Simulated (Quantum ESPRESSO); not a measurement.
# InP (4H polytype, cell built by hand): band edges, effective masses and transport, part 3 of 6

Aim: where do the bands of InP (4H polytype, cell built by hand) have their extrema, how heavy are electrons and holes, and what Seebeck coefficient follows?

Quantum ESPRESSO 7.5; DFT PBEsol, scalar-relativistic, plane waves, GBRV ultrasoft pseudopotentials.

So far, gap on the ground-state mesh (eV): step 2 (a first look on a coarse mesh) 0.606; step 3 (relaxing cell and atoms, occupations fixed, SCF threshold …) 0.635. The relaxed cell has a = 4.139, c = 13.544 Å (conventional setting).

### Step 4. Ground state

The self-consistent density of the unstrained cell, on which its band runs build.

The input, scf.in:

```
&CONTROL
  calculation = 'scf'
  prefix      = 'x'
  outdir      = './tmp'
  pseudo_dir  = './pseudo'
  tprnfor     = .true.
  tstress     = .true.
/
&SYSTEM
  ibrav       = 0
  nat         = 8
  ntyp        = 2
  ecutwfc     = 40.0
  ecutrho     = 240.0
  occupations = 'fixed'
  nbnd        = 38
/
&ELECTRONS
  conv_thr         = 1.0d-12
  mixing_beta      = 0.7
  electron_maxstep = 100
/
ATOMIC_SPECIES
 In    114.8180  In.upf
 P      30.9738  P.upf
CELL_PARAMETERS angstrom
     4.139487083    0.000000000    0.000000000
    -2.069743542    3.584900972    0.000000000
     0.000000000    0.000000000   13.543865711
ATOMIC_POSITIONS crystal
 In     0.666666667   0.333333333  -0.000027314
 In     0.000000000   0.000000000   0.250088228
 In     0.333333333   0.666666667   0.499972686
 In     0.000000000   0.000000000   0.750088228
 P      0.666666667   0.333333333   0.187731420
 P      0.000000000   0.000000000   0.437207666
 P      0.333333333   0.666666667   0.687731420
 P      0.000000000   0.000000000   0.937207666
K_POINTS automatic
 6 6 2 0 0 0
```

Run with:

```bash
$ OMP_NUM_THREADS=1 mpirun -n 4 pw.x -nk 4 -in scf.in > scf.out
```

What it wrote:

```text
[banner, memory and clock lines left out]
Program PWSCF v.7.5

     Message from routine setup:
     using ibrav=0 with symmetry is DISCOURAGED, use correct ibrav instead

     G-vector sticks info

     bravais-lattice index     =            0
     lattice parameter (alat)  =       7.8225  a.u.
     unit-cell volume          =    1356.3224 (a.u.)^3
     number of atoms/cell      =            8
     number of atomic types    =            2
     number of electrons       =        72.00
     number of Kohn-Sham states=           38
     kinetic-energy cutoff     =      40.0000  Ry
     charge density cutoff     =     240.0000  Ry
     scf convergence threshold =      1.0E-12
     mixing beta               =       0.7000
     number of iterations used =            8  plain     mixing
     Exchange-correlation= SLA  PW   PSX  PSC
                           (   1   4  10   8   0   0   0)

     celldm(1)=   7.822497  celldm(2)=   0.000000  celldm(3)=   0.000000
     celldm(4)=   0.000000  celldm(5)=   0.000000  celldm(6)=   0.000000

     crystal axes: (cart. coord. in units of alat)
               a(1) = (   1.000000   0.000000   0.000000 )
               a(2) = (  -0.500000   0.866025   0.000000 )
               a(3) = (   0.000000   0.000000   3.271871 )

     reciprocal axes: (cart. coord. in units 2 pi/alat)
               b(1) = (  1.000000  0.577350 -0.000000 )
               b(2) = (  0.000000  1.154701  0.000000 )
               b(3) = (  0.000000 -0.000000  0.305636 )

     PseudoPot. # 1 for In read from file:
     ./pseudo/In.upf
     Pseudo is Ultrasoft + core correction, Zval = 13.0
     Using radial grid of  889 points,  6 beta functions with:
                l(1) =   0
                l(2) =   0
                l(3) =   1
                l(4) =   1
                l(5) =   2
                l(6) =   2
     Q(r) pseudized with  6 coefficients,  rinner =    1.400   1.400   1.400
                                                       1.400   1.400

     PseudoPot. # 2 for P  read from file:
     ./pseudo/P.upf
     Pseudo is Ultrasoft + core correction, Zval =  5.0
     Using radial grid of  903 points,  6 beta functions with:
                l(1) =   0
                l(2) =   0
                l(3) =   1
                l(4) =   1
                l(5) =   2
                l(6) =   2
     Q(r) pseudized with  8 coefficients,  rinner =    1.300   1.300   1.300
                                                       1.300   1.300

     atomic species   valence    mass     pseudopotential
     In               13.00   114.81800     In( 1.00)
     P                 5.00    30.97380     P ( 1.00)

     12 Sym. Ops. (no inversion) found ( 6 have fractional translation)

   Cartesian axes

     site n.     atom                  positions (alat units)
         1        In     tau(   1) = (   0.5000000   0.2886751  -0.0000894  )
         2        In     tau(   2) = (   0.0000000   0.0000000   0.8182563  )
         3        In     tau(   3) = (  -0.0000000   0.5773503   1.6358459  )
         4        In     tau(   4) = (   0.0000000   0.0000000   2.4541916  )
         5        P      tau(   5) = (   0.5000000   0.2886751   0.6142329  )
         6        P      tau(   6) = (   0.0000000   0.0000000   1.4304869  )
         7        P      tau(   7) = (  -0.0000000   0.5773503   2.2501682  )
         8        P      tau(   8) = (   0.0000000   0.0000000   3.0664221  )

     number of k points=    14
                       cart. coord. in units 2pi/alat
        k(    1) = (   0.0000000   0.0000000   0.0000000), wk =   0.0277778
        k(    2) = (   0.0000000   0.0000000  -0.1528178), wk =   0.0277778
        k(    3) = (   0.0000000   0.1924501   0.0000000), wk =   0.1666667
        k(    4) = (   0.0000000   0.1924501  -0.1528178), wk =   0.1666667
        k(    5) = (   0.0000000   0.3849002   0.0000000), wk =   0.1666667
        k(    6) = (   0.0000000   0.3849002  -0.1528178), wk =   0.1666667
        k(    7) = (   0.0000000  -0.5773503   0.0000000), wk =   0.0833333
        k(    8) = (   0.0000000  -0.5773503  -0.1528178), wk =   0.0833333
        k(    9) = (   0.1666667   0.2886751   0.0000000), wk =   0.1666667
        k(   10) = (   0.1666667   0.2886751  -0.1528178), wk =   0.1666667
        k(   11) = (   0.1666667   0.4811252   0.0000000), wk =   0.3333333
        k(   12) = (   0.1666667   0.4811252  -0.1528178), wk =   0.3333333
        k(   13) = (   0.3333333   0.5773503   0.0000000), wk =   0.0555556
        k(   14) = (   0.3333333   0.5773503  -0.1528178), wk =   0.0555556

     Dense  grid:    85129 G-vectors     FFT dimensions: (  40,  40, 128)

     Smooth grid:    46423 G-vectors     FFT dimensions: (  32,  32, 108)

     Initial potential from superposition of free atoms

     starting charge      65.9994, renormalised to      72.0000
     Starting wfcs are   52 randomized atomic wfcs

     per-process dynamical memory:    72.0 Mb

     Self-consistent Calculation

     iteration #  1     ecut=    40.00 Ry     beta= 0.70
     Davidson diagonalization with overlap
     ethr =  1.00E-02,  avg # of iterations =  3.1

     total energy              =    -589.83320612 Ry
     estimated scf accuracy    <       9.95926210 Ry

     iteration #  2     ecut=    40.00 Ry     beta= 0.70
     Davidson diagonalization with overlap
     ethr =  1.00E-02,  avg # of iterations =  2.2

     total energy              =    -593.81089870 Ry
     estimated scf accuracy    <       5.19852317 Ry

     iteration #  3     ecut=    40.00 Ry     beta= 0.70
     Davidson diagonalization with overlap
     ethr =  7.22E-03,  avg # of iterations =  2.0

     total energy              =    -594.73962127 Ry
     estimated scf accuracy    <       0.06621832 Ry

     iteration #  4     ecut=    40.00 Ry     beta= 0.70
     Davidson diagonalization with overlap
     ethr =  9.20E-05,  avg # of iterations =  4.1

     total energy              =    -594.76961357 Ry
     estimated scf accuracy    <       0.00352724 Ry

     iteration #  5     ecut=    40.00 Ry     beta= 0.70
     Davidson diagonalization with overlap
     ethr =  4.90E-06,  avg # of iterations =  9.4

     total energy              =    -594.77070841 Ry
     estimated scf accuracy    <       0.00139054 Ry

     iteration #  6     ecut=    40.00 Ry     beta= 0.70
     Davidson diagonalization with overlap
     ethr =  1.93E-06,  avg # of iterations =  4.5

     total energy              =    -594.77084150 Ry
     estimated scf accuracy    <       0.00019812 Ry

     iteration #  7     ecut=    40.00 Ry     beta= 0.70
     Davidson diagonalization with overlap
     ethr =  2.75E-07,  avg # of iterations =  3.6

     total energy              =    -594.77090738 Ry
     estimated scf accuracy    <       0.00001376 Ry

     iteration #  8     ecut=    40.00 Ry     beta= 0.70
     Davidson diagonalization with overlap
     ethr =  1.91E-08,  avg # of iterations =  5.9

     total energy              =    -594.77091522 Ry
     estimated scf accuracy    <       0.00001462 Ry

     iteration #  9     ecut=    40.00 Ry     beta= 0.70
     Davidson diagonalization with overlap
     ethr =  1.91E-08,  avg # of iterations =  2.0

     total energy              =    -594.77091684 Ry
     estimated scf accuracy    <       0.00000070 Ry

     iteration # 10     ecut=    40.00 Ry     beta= 0.70
     Davidson diagonalization with overlap
     ethr =  9.76E-10,  avg # of iterations =  4.8

     total energy              =    -594.77091726 Ry
     estimated scf accuracy    <       0.00000008 Ry

     iteration # 11     ecut=    40.00 Ry     beta= 0.70
     Davidson diagonalization with overlap
     ethr =  1.18E-10,  avg # of iterations =  3.4

     total energy              =    -594.77091725 Ry
     estimated scf accuracy    <       0.00000004 Ry

     iteration # 12     ecut=    40.00 Ry     beta= 0.70
     Davidson diagonalization with overlap
     ethr =  4.90E-11,  avg # of iterations =  3.6

     total energy              =    -594.77091727 Ry
     estimated scf accuracy    <          3.1E-09 Ry

     iteration # 13     ecut=    40.00 Ry     beta= 0.70
     Davidson diagonalization with overlap
     ethr =  4.35E-12,  avg # of iterations =  3.6

     total energy              =    -594.77091727 Ry
     estimated scf accuracy    <          5.8E-10 Ry

     iteration # 14     ecut=    40.00 Ry     beta= 0.70
     Davidson diagonalization with overlap
     ethr =  8.11E-13,  avg # of iterations =  3.1

     total energy              =    -594.77091727 Ry
     estimated scf accuracy    <          5.1E-11 Ry

     iteration # 15     ecut=    40.00 Ry     beta= 0.70
     Davidson diagonalization with overlap
     ethr =  1.00E-13,  avg # of iterations =  4.3

     total energy              =    -594.77091727 Ry
     estimated scf accuracy    <          1.1E-12 Ry

     iteration # 16     ecut=    40.00 Ry     beta= 0.70
     Davidson diagonalization with overlap
     ethr =  1.00E-13,  avg # of iterations =  1.0

     End of self-consistent calculation

          k = 0.0000 0.0000 0.0000 (  5769 PWs)   bands (ev):

    -7.3799  -7.3211  -7.3192  -7.2559  -7.2521  -7.2521  -7.2413  -7.2413
    -7.2286  -7.2286  -7.2208  -7.2208  -7.1089  -7.1089  -7.1058  -7.1058
    -7.0919  -7.0919  -7.0852  -7.0852  -4.6620  -3.9785  -3.9709  -2.8955
     1.0935   3.4046   3.4209   5.9070   5.9070   6.3398   6.3398   6.3746
     6.3746   6.8821   6.9361   6.9361   7.5706   8.1897

          k = 0.0000 0.0000-0.1528 (  5788 PWs)   bands (ev):

    -7.3630  -7.3630  -7.2754  -7.2754  -7.2475  -7.2475  -7.2475  -7.2475
    -7.2239  -7.2239  -7.2239  -7.2239  -7.1076  -7.1076  -7.1076  -7.1076
    -7.0884  -7.0884  -7.0884  -7.0884  -4.4814  -4.4814  -3.2904  -3.2904
     1.8078   1.8078   5.3167   5.3167   6.0297   6.0297   6.0297   6.0297
     6.7467   6.7467   6.7467   6.7467   8.3038   8.3038

          k = 0.0000 0.1925 0.0000 (  5757 PWs)   bands (ev):

    -7.3914  -7.3471  -7.3410  -7.2854  -7.2443  -7.2394  -7.2257  -7.2248
    -7.2167  -7.2130  -7.2084  -7.2032  -7.1204  -7.1107  -7.1084  -7.1018
    -7.1009  -7.0918  -7.0912  -7.0804  -4.3779  -3.7236  -3.7155  -2.6937
     1.2299   3.1870   3.2134   4.4738   4.9596   5.1900   5.3921   5.4644
     5.9781   5.9879   6.5689   6.6577   8.8306   9.2403

          k = 0.0000 0.1925-0.1528 (  5784 PWs)   bands (ev):

    -7.3780  -7.3780  -7.3061  -7.3061  -7.2343  -7.2343  -7.2339  -7.2339
    -7.2117  -7.2117  -7.2068  -7.2068  -7.1158  -7.1158  -7.1069  -7.1069
    -7.0954  -7.0954  -7.0848  -7.0848  -4.2051  -4.2051  -3.0664  -3.0664
     1.8650   1.8650   4.3874   4.3874   4.7535   4.7535   5.6055   5.6055
     6.1050   6.1050   6.4358   6.4358   9.1071   9.1071

          k = 0.0000 0.3849 0.0000 (  5776 PWs)   bands (ev):

[...]
5.3877   5.3919   5.8491   6.1482   8.6830   8.8445

          k = 0.0000 0.3849-0.1528 (  5792 PWs)   bands (ev):

[...]
5.6295   5.6295   5.8968   5.8968   8.7564   8.7564

          k = 0.0000-0.5774 0.0000 (  5818 PWs)   bands (ev):

[...]
5.1447   5.1671   5.6412   5.9221   8.3690   8.4641

          k = 0.0000-0.5774-0.1528 (  5804 PWs)   bands (ev):

[...]
5.1144   5.1144   5.6629   5.6629   8.7537   8.7537

          k = 0.1667 0.2887 0.0000 (  5784 PWs)   bands (ev):

[...]
5.0663   5.3213   5.7334   6.1468   9.6989   9.7927

          k = 0.1667 0.2887-0.1528 (  5764 PWs)   bands (ev):

[...]
5.4277   5.4277   6.0175   6.0175   9.4078   9.4078

          k = 0.1667 0.4811 0.0000 (  5812 PWs)   bands (ev):

[...]
4.9484   5.0321   5.3081   5.4920   9.1201   9.3368

          k = 0.1667 0.4811-0.1528 (  5804 PWs)   bands (ev):

[...]
4.7460   4.7460   5.5562   5.5562   9.5154   9.5154

          k = 0.3333 0.5774 0.0000 (  5832 PWs)   bands (ev):

    -7.4069  -7.4034  -7.3997  -7.3997  -7.2116  -7.2116  -7.1870  -7.1842
    -7.1842  -7.1763  -7.1724  -7.1724  -7.1180  -7.1180  -7.1132  -7.1036
    -7.1014  -7.1014  -7.0857  -7.0857  -2.4069  -2.3698  -2.3698  -2.3668
     1.1687   1.3453   1.3453   1.6098   3.2079   3.2079   4.1120   4.1120
     4.3208   4.9445   4.9445   5.4626   9.4430  10.0439

          k = 0.3333 0.5774-0.1528 (  5826 PWs)   bands (ev):

    -7.4051  -7.4051  -7.3998  -7.3998  -7.2081  -7.2081  -7.1898  -7.1898
    -7.1820  -7.1820  -7.1701  -7.1701  -7.1184  -7.1184  -7.1080  -7.1080
    -7.1018  -7.1018  -7.0849  -7.0849  -2.3872  -2.3872  -2.3698  -2.3698
     1.3405   1.3405   1.3675   1.3675   3.3242   3.3242   3.8653   3.8653
     4.8633   4.8633   5.1230   5.1230   9.4065   9.4065

     highest occupied, lowest unoccupied level (ev):     6.9361    7.5706

!    total energy              =    -594.77091727 Ry
     estimated scf accuracy    <          5.7E-13 Ry

     The total energy is the sum of the following terms:
     one-electron contribution =    -222.82820444 Ry
     hartree contribution      =     160.12276407 Ry
     xc contribution           =    -173.16151828 Ry
     ewald contribution        =    -358.90395862 Ry

     convergence has been achieved in  16 iterations

     Forces acting on atoms (cartesian axes, Ry/au):

     atom    1 type  1   force =    -0.00000000   -0.00000000   -0.00000877
     atom    2 type  1   force =    -0.00000000   -0.00000000    0.00001721
     atom    3 type  1   force =     0.00000000   -0.00000000   -0.00000877
     atom    4 type  1   force =     0.00000000   -0.00000000    0.00001721
     atom    5 type  2   force =    -0.00000000   -0.00000000   -0.00002049
     atom    6 type  2   force =     0.00000000   -0.00000000    0.00001204
     atom    7 type  2   force =    -0.00000000   -0.00000000   -0.00002049
     atom    8 type  2   force =     0.00000000    0.00000000    0.00001204

     Total force =     0.000043     Total SCF correction =     0.000002

     Computing stress (Cartesian axis) and pressure

          total   stress  (Ry/bohr**3)                   (kbar)     P=        0.14
   0.00000104   0.00000000  -0.00000000            0.15        0.00       -0.00
   0.00000000   0.00000104  -0.00000000            0.00        0.15       -0.00
   0.00000000   0.00000000   0.00000077            0.00        0.00        0.11

     XML data file, charge density, pseudopotentials, collected wavefunctions
```

Elapsed: 35 s, on 4 MPI ranks of Arm Neoverse V2, shared host; peak memory 0.18 GiB.

At this level the gap is 0.63 eV on the k-mesh of the self-consistent run, which can miss the band edges.

[end of part 3 of 6]

[Launcher and loader lines and one remark on files are left out of these logs.]

[Logs are printed without paths, hosts, clocks, repeated set-up lines and the standing remarks that a program may print on its own settings, such as how far it seeks lower states.]

[Hosts, paths, dates, database ids (printed as entryN), source tags and the programs' standing remarks are cut or masked in the printed files.]
